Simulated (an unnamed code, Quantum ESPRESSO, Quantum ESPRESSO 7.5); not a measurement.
# 1T-GeS2, 1 layer: simulated STM images

What would a tunnelling microscope show on 1T-GeS2, 1 layer at either bias?

Program: Quantum ESPRESSO 7.5. Level of theory: plane-wave DFT, PBE, GBRV ultrasoft pseudopotentials (geometry and cross-check by the unnamed code with PAW datasets; geometry under PBE). Results are calculated unless marked as measured.

## Step 1: Set-up

The cell holds 3 atoms: 2 S and 1 Ge. Its edges and angles: a = 3.450 Å, b = 3.450 Å, c = 17.789 Å, α = 90.0°, β = 90.0°, γ = 120.0°. It derives from GeS2. Vacuum lies along c.

This sheet is a model structure: its symmetry is held, and its stability is not tested here.

## Step 2: Relaxation with the unnamed code

A relaxation in the unnamed code fixes the structure of this slab for the runs on it.

The input, input.yaml:

```yaml
crystal:
  lattice:
    - [3.45, 0.0, 0.0]
    - [-1.725, 2.9877876431, 0.0]
    - [0.0, 0.0, 17.788854382]
  atoms:
    - { symbol: S, position: [0.6666666667, 0.3333333333, 0.449719798] }
    - { symbol: Ge, position: [0.0, 0.0, 0.5] }
    - { symbol: S, position: [0.3333333333, 0.6666666667, 0.550280202] }
kpoints:
  mp_grid: { grid: [12, 12, 1] }
hamiltonian:
  xc: pbe
scf:
  occupations: { method: fermi_dirac, width: 0.05 }
  convergence: { dr2_threshold: 1.0e-08 }
relax:
  f_tol: 0.02
output:
  write_potential: true
  write_density: true
  volumetric_format: npy
```

On the command line:

```console
$ dft run input.yaml --threads 2 --pin off --max-ram 4096MiB --backend cpu --events-out ev --progress --plain --runs-dir out
```

Numbers of over 12 decimals in the logs are rounded to 6 here.

Log:

```text
Engine: dft, aarch64-unknown-linux-gnu
Pseudopotentials: kind: paw
Pseudopotential: S, paw, valence charge 6, recommended cutoff 420 eV (normal), S.paw
Pseudopotential: Ge, paw, valence charge 14, recommended cutoff 420 eV (normal), Ge.paw
Functional definition: PBE
  parameter kappa = 0.804
  parameter beta = 0.066725
  exchange = pbe_x(kappa = kappa, mu = beta*pi^2/3)
  correlation = pbe_c(beta = beta)
Crystal: 3 atoms, lattice volume = 183.365 Å³
Basis set: ecut = 420 eV, 3551 PW (Γ), exchange–correlation on 48×48×240 points (8 copies of the dense FFT grid, shifted against one another)
Bands: 17, of which v1, the nominal top of the filled ones, is band 13 counted from 1 (12 counted from 0)
Symmetry: 12 space group operations
Space group: P-3m1 (ITA 164), of the structure as read, at distance tolerance 5.7e-5 Å
k-points: 19 of 144
Non-local potential: S, projectors of the file, l = 0: 2, l = 1: 2, l = 2: 2
Non-local potential: Ge, projectors of the file, l = 0: 2, l = 1: 2, l = 2: 3, l = 3: 1
PAW form: soft (Blöchl's): semilocal exchange-correlation on the pseudo side does not see the compensation charge
PAW one-centre angular grid: S, 110 points (default); XC on 64 Gauss nodes
PAW one-centre angular grid: Ge, 590 points (default); XC on 64 Gauss nodes
Initial density: superposition of atomic densities (neutral atoms: chi_scale 0, normalization atom), corrected by the library's trained network
Initial wavefunctions: pseudopotential atomic-orbital guess
Functional: x = pbe(κ = 0.804, μ = 0.219515), c = pbe(β = 0.066725)
SCF iter   1: F=—  HF=-6096.415071 eV  |F-HF|=—  |Δ(HF+E_count)|=         —  Δρ=2.93e-3  dr2=1.15e-2  ethr=1.77e-3  ⟨swp⟩=9.9  Hψ=2460  notcnv=0
preconditioner: auto → none  [insulator: Δε(μ)=1.251 eV  Ē_g=18.578 eV  σ=0.050 eV  W_gap=1.00  n_scr=10 (ndim 8)  ℏωp=14.0 eV  f_vac=0.694  D(μ)=0.00/eV (n_scr^D=0)  ε∞_Penn≈1.6]
SCF iter   2: F=—  HF=-6096.409881 eV  |F-HF|=—  |Δ(HF+E_count)|=   5.19e-3  Δρ=1.07e-3  dr2=1.51e-3  ethr=4.44e-5  ⟨swp⟩=2.6  Hψ=791  notcnv=0
SCF iter   3: F=—  HF=-6096.410671 eV  |F-HF|=—  |Δ(HF+E_count)|=   7.90e-4  Δρ=3.91e-4  dr2=4.77e-4  ethr=5.79e-6  ⟨swp⟩=2.7  Hψ=577  notcnv=0
SCF iter   4: F=—  HF=-6096.410843 eV  |F-HF|=—  |Δ(HF+E_count)|=   1.71e-4  Δρ=1.11e-4  dr2=1.29e-5  ethr=1.83e-6  ⟨swp⟩=2.4  Hψ=483  notcnv=0
SCF iter   5: F=—  HF=-6096.410921 eV  |F-HF|=—  |Δ(HF+E_count)|=   7.86e-5  Δρ=1.62e-5  dr2=4.86e-7  ethr=4.95e-8  ⟨swp⟩=3.3  Hψ=724  notcnv=0
SCF iter   6: F=—  HF=-6096.410896 eV  |F-HF|=—  |Δ(HF+E_count)|=   2.58e-5  Δρ=6.41e-6  dr2=3.67e-8  ethr=1.87e-9  ⟨swp⟩=2.2  Hψ=573  notcnv=0
SCF iter   7: F=-6096.410896 eV  HF=-6096.410896 eV  |F-HF|=6.92e-9  |Δ(HF+E_count)|=   5.13e-8  Δρ=1.08e-6  dr2=1.97e-9  ethr=3.85e-11  ⟨swp⟩=10.2  Hψ=2416  notcnv=0
SCF 1 converged in 7 iterations: F = -6096.410896 eV  dr2 = 1.97e-9
  greatest PAW one-centre occupation: 0.999 electrons in one spin orbital (limit 2), on the Ge atom at site 1 (counted from 0), in its partial waves of l = 2
relax step   1: F+E_penalty+E_count = -6096.41089553 eV  Δ(F+E_penalty+E_count) = +0.000e0 eV  max|allowed force component| = 6.326e0 eV/Å  Δτ_max = 0.0000 Å  (7 SCF iters, accepted)
Initial density: handed on by an earlier stage of this run
Initial wavefunctions: those handed on with the density
iter 1 solved again at ethr=7.20e-4 eV; its pass at ethr=3.10e-3 eV (dr2=1.87e-1 eV) is discarded
SCF iter   1: F=—  HF=-6098.493675 eV  |F-HF|=—  |Δ(HF+E_count)|=         —  Δρ=8.16e-3  dr2=1.80e-1  ethr=7.20e-4  ⟨swp⟩=1.0  Hψ=2164  notcnv=0
preconditioner: auto → none  [insulator: Δε(μ)=1.248 eV  Ē_g=18.146 eV  σ=0.050 eV  W_gap=1.00  n_scr=10 (ndim 8)  ℏωp=14.0 eV  f_vac=0.674  D(μ)=0.00/eV (n_scr^D=0)  ε∞_Penn≈1.6]
SCF iter   2: F=—  HF=-6098.466608 eV  |F-HF|=—  |Δ(HF+E_count)|=   2.71e-2  Δρ=4.02e-3  dr2=4.93e-2  ethr=6.91e-4  ⟨swp⟩=3.6  Hψ=627  notcnv=0
SCF iter   3: F=—  HF=-6098.453193 eV  |F-HF|=—  |Δ(HF+E_count)|=   1.34e-2  Δρ=2.40e-3  dr2=4.33e-3  ethr=1.90e-4  ⟨swp⟩=2.9  Hψ=629  notcnv=0
SCF iter   4: F=—  HF=-6098.453300 eV  |F-HF|=—  |Δ(HF+E_count)|=   1.06e-4  Δρ=2.49e-4  dr2=9.77e-5  ethr=1.67e-5  ⟨swp⟩=2.3  Hψ=465  notcnv=0
SCF iter   5: F=—  HF=-6098.453200 eV  |F-HF|=—  |Δ(HF+E_count)|=   1.00e-4  Δρ=7.90e-5  dr2=6.49e-6  ethr=3.76e-7  ⟨swp⟩=2.8  Hψ=602  notcnv=0
SCF iter   6: F=—  HF=-6098.453177 eV  |F-HF|=—  |Δ(HF+E_count)|=   2.30e-5  Δρ=4.23e-5  dr2=2.67e-6  ethr=2.50e-8  ⟨swp⟩=2.0  Hψ=570  notcnv=0
SCF iter   7: F=—  HF=-6098.453174 eV  |F-HF|=—  |Δ(HF+E_count)|=   2.65e-6  Δρ=1.58e-5  dr2=4.48e-7  ethr=1.03e-8  ⟨swp⟩=2.1  Hψ=536  notcnv=0
SCF iter   8: F=-6098.453174 eV  HF=-6098.453174 eV  |F-HF|=4.42e-9  |Δ(HF+E_count)|=   4.63e-7  Δρ=1.05e-6  dr2=4.07e-9  ethr=3.85e-11  ⟨swp⟩=9.6  Hψ=2747  notcnv=0
SCF 2 converged in 8 iterations: F = -6098.453174 eV  dr2 = 4.07e-9
relax step   2: F+E_penalty+E_count = -6098.45317371 eV  Δ(F+E_penalty+E_count) = -2.042e0 eV  max|allowed force component| = 4.086e0 eV/Å  Δτ_max = 0.1950 Å  (8 SCF iters, accepted)
iter 1 solved again at ethr=4.64e-4 eV; its pass at ethr=3.10e-3 eV (dr2=1.21e-1 eV) is discarded
SCF iter   1: F=—  HF=-6099.569235 eV  |F-HF|=—  |Δ(HF+E_count)|=         —  Δρ=7.43e-3  dr2=1.00e-1  ethr=4.64e-4  ⟨swp⟩=1.0  Hψ=1892  notcnv=0
preconditioner: auto → none  [insulator: Δε(μ)=1.088 eV  Ē_g=10.529 eV  σ=0.050 eV  W_gap=1.00  n_scr=10 (ndim 8)  ℏωp=11.0 eV  f_vac=0.654  D(μ)=0.00/eV (n_scr^D=0)  ε∞_Penn≈2.1]
SCF iter   2: F=—  HF=-6099.553436 eV  |F-HF|=—  |Δ(HF+E_count)|=   1.58e-2  Δρ=3.43e-3  dr2=2.79e-2  ethr=3.86e-4  ⟨swp⟩=3.2  Hψ=588  notcnv=0
SCF iter   3: F=—  HF=-6099.548446 eV  |F-HF|=—  |Δ(HF+E_count)|=   4.99e-3  Δρ=2.06e-3  dr2=6.51e-3  ethr=1.07e-4  ⟨swp⟩=2.7  Hψ=530  notcnv=0
SCF iter   4: F=—  HF=-6099.547768 eV  |F-HF|=—  |Δ(HF+E_count)|=   6.78e-4  Δρ=8.38e-4  dr2=1.07e-3  ethr=2.50e-5  ⟨swp⟩=1.4  Hψ=387  notcnv=0
SCF iter   5: F=—  HF=-6099.547671 eV  |F-HF|=—  |Δ(HF+E_count)|=   9.74e-5  Δρ=1.83e-4  dr2=3.40e-5  ethr=4.10e-6  ⟨swp⟩=2.2  Hψ=427  notcnv=0
SCF iter   6: F=—  HF=-6099.547597 eV  |F-HF|=—  |Δ(HF+E_count)|=   7.36e-5  Δρ=2.61e-5  dr2=7.58e-7  ethr=1.31e-7  ⟨swp⟩=2.9  Hψ=650  notcnv=0
SCF iter   7: F=—  HF=-6099.547571 eV  |F-HF|=—  |Δ(HF+E_count)|=   2.60e-5  Δρ=6.68e-6  dr2=5.61e-8  ethr=2.92e-9  ⟨swp⟩=2.0  Hψ=565  notcnv=0
SCF iter   8: F=-6099.547571 eV  HF=-6099.547571 eV  |F-HF|=3.83e-9  |Δ(HF+E_count)|=   1.06e-8  Δρ=1.17e-6  dr2=4.99e-9  ethr=3.85e-11  ⟨swp⟩=10.1  Hψ=2243  notcnv=0
SCF 3 converged in 8 iterations: F = -6099.547571 eV  dr2 = 4.99e-9
relax step   3: F+E_penalty+E_count = -6099.54757107 eV  Δ(F+E_penalty+E_count) = -1.094e0 eV  max|allowed force component| = 1.481e0 eV/Å  Δτ_max = 0.1950 Å  (8 SCF iters, accepted)
[...]
relax step   4: F+E_penalty+E_count = -6099.70590612 eV  Δ(F+E_penalty+E_count) = -1.583e-1 eV  max|allowed force component| = 2.103e-1 eV/Å  Δτ_max = 0.1277 Å  (8 SCF iters, accepted)
SCF iter   1: F=—  HF=-6099.709824 eV  |F-HF|=—  |Δ(HF+E_count)|=         —  Δρ=6.68e-4  dr2=7.29e-4  ethr=2.66e-5  ⟨swp⟩=3.1  Hψ=919  notcnv=0
preconditioner: auto → none  [insulator: Δε(μ)=0.745 eV  Ē_g=10.163 eV  σ=0.050 eV  W_gap=1.00  n_scr=10 (ndim 8)  ℏωp=11.0 eV  f_vac=0.645  D(μ)=0.00/eV (n_scr^D=0)  ε∞_Penn≈2.2]
SCF iter   2: F=—  HF=-6099.709606 eV  |F-HF|=—  |Δ(HF+E_count)|=   2.18e-4  Δρ=2.63e-4  dr2=1.09e-4  ethr=2.80e-6  ⟨swp⟩=2.1  Hψ=594  notcnv=0
SCF iter   3: F=—  HF=-6099.709604 eV  |F-HF|=—  |Δ(HF+E_count)|=   2.22e-6  Δρ=1.30e-4  dr2=9.36e-5  ethr=4.20e-7  ⟨swp⟩=2.1  Hψ=463  notcnv=0
SCF iter   4: F=—  HF=-6099.709480 eV  |F-HF|=—  |Δ(HF+E_count)|=   1.24e-4  Δρ=3.79e-5  dr2=1.59e-6  ethr=3.60e-7  ⟨swp⟩=2.0  Hψ=416  notcnv=0
SCF iter   5: F=—  HF=-6099.709454 eV  |F-HF|=—  |Δ(HF+E_count)|=   2.59e-5  Δρ=1.35e-5  dr2=1.80e-7  ethr=6.13e-9  ⟨swp⟩=2.4  Hψ=551  notcnv=0
SCF iter   6: F=-6099.709454 eV  HF=-6099.709454 eV  |F-HF|=1.16e-10  |Δ(HF+E_count)|=   2.02e-8  Δρ=1.30e-6  dr2=1.56e-9  ethr=3.85e-11  ⟨swp⟩=8.1  Hψ=2409  notcnv=0
SCF 5 converged in 6 iterations: F = -6099.709454 eV  dr2 = 1.56e-9
relax step   5: F+E_penalty+E_count = -6099.70945418 eV  Δ(F+E_penalty+E_count) = -3.548e-3 eV  max|allowed force component| = 6.353e-3 eV/Å  Δτ_max = 0.0173 Å  (6 SCF iters, accepted)
NSCF: frozen V_eff on 19 k-points
the band table was solved once a step of the walk had ended and its energy, with any forces and stress, was formed, with the checks that follow a solve (2100 applications of the Hamiltonian). They found nothing against the state; the energy, forces and stress were not computed again (output.eigenvalues in the input reference)
SCF converged after 6 iterations
Free energy (F): -6099.709454 eV
Harris-Foulkes:  -6099.709454 eV  (|F-HF|=1.16e-10)
Internal energy: -6099.709416 eV  (E = F + TS)
E sigma→0 (E₀):  -6099.709435 eV
Entropy (-TS):   -0.000038 eV (-0.013 meV/atom)
Fermi energy:    -1.906621 eV
--- Per-component energies (eV) ---
  E_band       = -388.536731
  E_kinetic    = 323.673345
  E_local      = -13592.637023  (includes V_loc(G=0)·N_el)
  E_nonlocal   = 478.304344
  E_hartree    = 6483.716044
  E_xc         = -268.440783
  E_vxc        = -237.861006  (∫ρ·V_xc dr)
  E_paw        = -3223.286951  (= ΣΔE_a)
  E_vpaw       = -327.447756  (= ΣTr[D̂ρ^β])
  E_aug_tail   = 0.000325  (compensation charges beyond the density's cutoff)
  E_ewald      = 3698.961283
  E_smearing   = -0.000038  (= −TS)
  E_closure    = -0.000000  (closes the sum)
  Σ components = -6099.709454   (vs F -6099.709454, Δ=0.00e0)
--- Forces (eV/Å), atoms counted from 1 ---
  atom   1  S      0.00000000    -0.00000000    -0.00635292
  atom   2  Ge     0.00000000     0.00000000     0.00000000
  atom   3  S      0.00000000     0.00000000     0.00635292
  max |Σ_I F_I| component: 1.73e-18 eV/Å
--- Band table (eV; the first three rows and the last of 19) ---
  k-point 0: bands = [... 9 lower, -2.8499, -2.8499, -2.4998, -2.4998, -0.0993, 1.6915, 2.5688, 2.5688]
  k-point 1: bands = [... 9 lower, -3.3861, -3.2006, -2.8316, -2.3473, 0.2765, 2.0822, 2.6055, 2.7612]
  k-point 2: bands = [... 9 lower, -3.7474, -3.6794, -3.2855, -2.3079, 0.3285, 2.3855, 3.2297, 3.4448]
  k-point 18: bands = [... 9 lower, -6.5788, -6.2023, -3.2108, -3.2108, -0.1747, 3.8357, 3.8357, 4.9451]
--- Relaxed structure (5 steps of the walk, 5 accepted, 0 SCFs on fresh bases) ---
  F+E_penalty+E_count = -6099.70945418 eV   max|allowed force component| = 6.353e-3 eV/Å
  atoms:
    - { symbol: S, position: [0.666667, 0.333333, 0.421590] }
    - { symbol: Ge, position: [0, 0, 0.5] }
    - { symbol: S, position: [0.333333, 0.666667, 0.578410] }
```

The job ended after 6.4 s (2 threads of Arm Neoverse V2, shared host; peak memory 0.42 GiB).

The steps of the relaxation:

| step | energy less that of the first step (eV) | largest force component (eV/Å) |
| --- | --- | --- |
| 1 | 0.0000 | 6.3259 |
| 2 | -2.0423 | 4.0860 |
| 3 | -3.1367 | 1.4810 |
| 4 | -3.2950 | 0.2103 |
| 5 | -3.2986 | 0.0064 |

The atoms that moved most (Å):

| atom | dx | dy | dz | length |
| --- | --- | --- | --- | --- |
| S3 | 0.000 | 0.000 | 0.500 | 0.500 |
| S1 | 0.000 | 0.000 | -0.500 | 0.500 |

The relaxed structure:

```xyz
3
Lattice="3.4500 0.0000 0.0000 -1.7250 2.9878 0.0000 0.0000 0.0000 17.7889" Properties=species:S:1:pos:R:3
S     1.7250    0.9959    7.4996
Ge    0.0000    0.0000    8.8944
S     0.0000    1.9919   10.2893
```

The relaxation lowers the energy by 1100 meV an atom.

Read from the output:

| Item | Value |
| --- | --- |
| free energy | -6099.7095 eV |
| Fermi energy | -1.907 eV |
| gap by band count | 0.7477 eV |
| symmetry operations | 12 |

[end of part 1 of 4]

[Logs are printed without paths, hosts, clocks, repeated set-up lines and the standing remarks that a program may print on its own settings, such as how far it seeks lower states.]

[Hosts, paths, dates, database ids (printed as entryN), source tags and the programs' standing remarks are cut or masked in the printed files.]

[Maps of the electrostatic potential energy from the unnamed code leave out the sawtooth potential of an applied field or a dipole correction, so their vacuum need not be flat; planar profiles and work functions include it.]
